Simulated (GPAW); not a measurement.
Entries from a set of simulations; values are calculated unless marked as measured. Some values are withheld and marked by numbers in brackets.

```json
{"subject": "1T-SiO2 monolayer in an electric field", "lattice_ang": [[2.6833, -0.0, 0.0], [-1.3416, 2.3238, 0.0], [0.0, 0.0, 19.8562]], "atoms": [["O", 0.6667, 0.3333, 0.4533], ["Si", 0.0, 0.0, 0.5], ["O", 0.3333, 0.6667, 0.5467]], "method": "GPAW, PAW setups; slab in vacuum (and 2 further levels or steps)", "program": "GPAW 26.7.0", "settings_of_one_run": "mode pw, cutoff 500 eV, PBE, k mesh (15, 15), fermi-dirac smearing, smearing width 0.05 eV, nbands 200, dipole on, probe 6.8 Å, vac 9 Å", "cost": "9 runs, 10 min in all on 1 thread of Arm Neoverse V1, shared host (the runs of this entry)", "notes": "The layer’s cell and atoms come from the relaxation; spin-orbit coupling and temperature are left out.", "results": {"work_function_both_faces_fermi_level_placed_in_the_gap_by_the_smearing": "7.32 eV", "ionisation_energy_from_the_upper_face_highest_filled_level_on_the_mesh": "9.06 eV", "electron_affinity_from_the_upper_face_lowest_empty_kohn_sham_level_on_the_mesh": "2.33 eV", "dipole_along_the_normal": "-6.8e-5 e Å, near the numerical noise", "induced_dipole_per_field": "[1]", "out_of_plane_polarisability_per_area_alpha_eps_0_a": "2.75 Å"}}
```

Q: Give the missing entries.

[1] induced dipole per field (1T-SiO2 monolayer): 0.0946 e Å per V/Å. The field induces 0.0946 e Å per V/Å, a polarisable thickness α/(ε0 A) of 2.75 Å beside 1.86 Å between the outermost nuclei. A perfect conductor would give the distance between its two image planes; a dielectric of thickness t gives t(1 - 1/ε).

[Logs are printed without paths, hosts, clocks, repeated set-up lines and the standing remarks that a program may print on its own settings, such as how far it seeks lower states.]

[Hosts, paths, dates, database ids (printed as entryN), source tags and the programs' standing remarks are cut or masked in the printed files.]
